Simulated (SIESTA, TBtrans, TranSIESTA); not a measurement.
# Transport through 7 atomic layers of ZnS(001), S-terminated, between Pd(100) leads (relaxed at zero bias, lead layers held), part 3 of 3

Which level of theory is enough for the transmission of 7 atomic layers of ZnS(001), S-terminated, between Pd(100) leads (relaxed at zero bias, lead layers held)? The current runs along the third cell vector; the first and last atoms are layers of the leads.

SIESTA 5.4.2, TranSIESTA 5.4.2 and TBtrans 5.4.2; PBE, numerical atomic orbitals (DZP), PseudoDojo norm-conserving files converted to PSML; other levels are named step by step (the session's first sound run).

So far, conductance (G₀): step 6 (transmission at zero bias) 0.0678; step 8 (case basis SZP, periodic cell) 0.0352; step 10 (LDA PseudoDojo norm-conserving, case functional LDA, periodic …) 0.0803.

In doubt: a PseudoDojo file used here is known to give poor structures and forces (step 12), which bears on pressures, cells, forces and phonons.

## Step 12: Transmission at zero bias (continued)

One spin. Transmission against energy, zero at the Fermi level:

energy (eV), transmission and a bar from the least value:
```
   -0.600     0.0169 ##
   -0.560     0.0173 ##
   -0.520     0.0182 ##
   -0.480     0.0186 ###
   -0.440     0.0197 ###
   -0.400     0.0210 ####
   -0.360     0.0221 #####
   -0.320     0.0241 ######
   -0.280     0.0266 #######
   -0.240     0.0306 ##########
   -0.200     0.0389 ##############
   -0.160     0.0512 #####################
   -0.120     0.0558 ########################
   -0.080     0.0661 ##############################
   -0.040     0.0654 ##############################
    0.000     0.0651 #############################
    0.040     0.0541 #######################
    0.080     0.0480 ####################
    0.120     0.0421 ################
    0.160     0.0394 ###############
    0.200     0.0353 ############
    0.240     0.0386 ##############
    0.280     0.0330 ###########
    0.320     0.0313 ##########
    0.360     0.0364 #############
    0.400     0.0315 ##########
    0.440     0.0202 ####
    0.480     0.0175 ##
    0.520     0.0155 #
    0.560     0.0149 #
    0.600     0.0139
```

The conductance is 0.0606 G0, 11 % under that of the case periodic cell. The layers next to the electrodes carry up to 3.1 times the density of states of their neighbours, as a mean over the energy window, which a clean join to the bulk electrodes would not give, so these densities of states aren't the junction's own. In two junctions of this kind that were run again with their own Hamiltonian in the electrode layers, the excess vanished and the conductance moved by 4 and 5 % (one of them with a smaller broadening too); single k-points can move more. Per area that is a resistance of 0.0330 Ω µm².

## Step 13: Levels compared

This step: transmission of one junction over levels of basis, functional and code, with cost (SIESTA post-processed).

The levels are set side by side. They share one geometry, unless a row names other leads, so they differ by the settings that each row names.

Times from shared hosts; unsound rungs are left out. Ladder, by row:

```
                                 level  program  T at E_F, sum over listed spins  conductance (G0)  r.m.s. of T(E) from the first row  core-minutes, all zero-bias steps
                         periodic cell  TBtrans                          0.07375           0.06785                                  0                              78.88
              basis SZP, periodic cell  TBtrans                          0.03586           0.03523                             0.0205                              33.54
         functional LDA, periodic cell  TBtrans                          0.09002           0.08032                           0.007712                              86.59
periodic cell, transverse k mesh 28×28  TBtrans                          0.06514           0.06063                           0.005947                              146.5
```

1e-10 stands for smaller values and for energies where a level's lead has no channel. The transmission by energy, zero at the Fermi level:

```
energy (eV)  periodic cell  basis SZP, periodic cell  functional LDA, periodic cell  periodic cell, transverse k mesh …
     -0.600         0.0174                   0.00834                         0.0219                              0.0169
     -0.520         0.0187                    0.0109                         0.0223                              0.0182
     -0.480         0.0179                    0.0100                         0.0234                              0.0186
     -0.440         0.0199                   0.00933                         0.0256                              0.0197
     -0.360         0.0223                   0.00953                         0.0290                              0.0221
     -0.280         0.0241                    0.0109                         0.0324                              0.0266
     -0.240         0.0302                    0.0129                         0.0382                              0.0306
     -0.200         0.0447                    0.0190                         0.0511                              0.0389
     -0.120         0.0511                    0.0294                         0.0633                              0.0558
     -0.040         0.0783                    0.0479                         0.0895                              0.0654
      0.000         0.0737                    0.0359                         0.0900                              0.0651
      0.040         0.0643                    0.0318                         0.0736                              0.0541
      0.120         0.0315                    0.0286                         0.0352                              0.0421
      0.200         0.0435                    0.0141                         0.0476                              0.0353
      0.240         0.0414                    0.0181                         0.0468                              0.0386
      0.280         0.0507                    0.0201                         0.0534                              0.0330
      0.360         0.0318                    0.0140                         0.0373                              0.0364
      0.440         0.0197                   0.00684                         0.0237                              0.0202
      0.480         0.0186                   0.00554                         0.0234                              0.0175
      0.520         0.0157                   0.00387                         0.0204                              0.0155
      0.600         0.0139                   0.00283                         0.0184                              0.0139
```

## Step 14: Summary of results

```yaml
conductance_periodic_cell: 0.0678 G₀
conductance_basis_szp_periodic_cell: 0.0352 G₀
conductance_functional_lda_periodic_cell: 0.0803 G₀
conductance_periodic_cell_transverse_k_mesh_28x28: 0.0606 G₀
largest_force_component_left_on_a_free_atom_in_the_relaxation_shown_at_its_settings: 0.0603 eV/Å
```

The conductance is 0.0678 G0 by periodic cell and spans 0.0352 (basis SZP, periodic cell) to 0.0803 G0 (functional LDA, periodic cell) over the 4 levels of the ladder counted here; side tests aren't counted. So the choice decides the result. In the case periodic cell the junction passes 2.1 % of what the lead's channels allow. Among rungs that give a conductance the cost spans 34 to 147 core-minutes on shared hosts, where costs within about 30 % count as alike and the number of cycles enters too; no other level comes within 10 % of the conductance by periodic cell. In the case basis SZP, periodic cell T(E) doesn't run one way near the Fermi level; it lies from 0.020 to 0.048 within 0.08 eV. T(E) is not on one transverse mesh throughout (14×14 and 28×28), so differences between cases hold the meshes' errors too. The join to the bulk electrodes is poor in 3 of the transmission runs shown, as the density of states beside them shows, so differences of a few per cent between cases aren't significant. The barrier is strained to the lead's lattice, with one termination and registry; semilocal functionals give it too small a gap. Of the session's 16 records, 4 are not shown: repeated electrode runs and relaxations, cycles of the same form as earlier ones, some side tests of settings, or summaries that rest on unsound runs.

Wall times in the study that this comes from, which may hold more runs than are used here (TBtrans, transmission, Zn3Pd26S4, 33 atoms, k-mesh 8×8×2), all on 4 MPI ranks of Arm Neoverse V1, shared host:

| level | basis | transverse mesh | wall time |
| --- | --- | --- | --- |
| PBE | DZP | 14×14 | 5 min |
| PBE | SZP | 14×14 | 1.7 min |
| LDA | DZP | 14×14 | 5.1 min |
| PBE | DZP | 28×28 | 19 min |

Each time is that of one step. Some steps read the files of earlier runs, which need not all be listed here.

[Logs are printed without paths, hosts, clocks, repeated set-up lines and the standing remarks that a program may print on its own settings, such as how far it seeks lower states.]

[Hosts, paths, dates, database ids (printed as entryN), source tags and the programs' standing remarks are cut or masked in the printed files.]
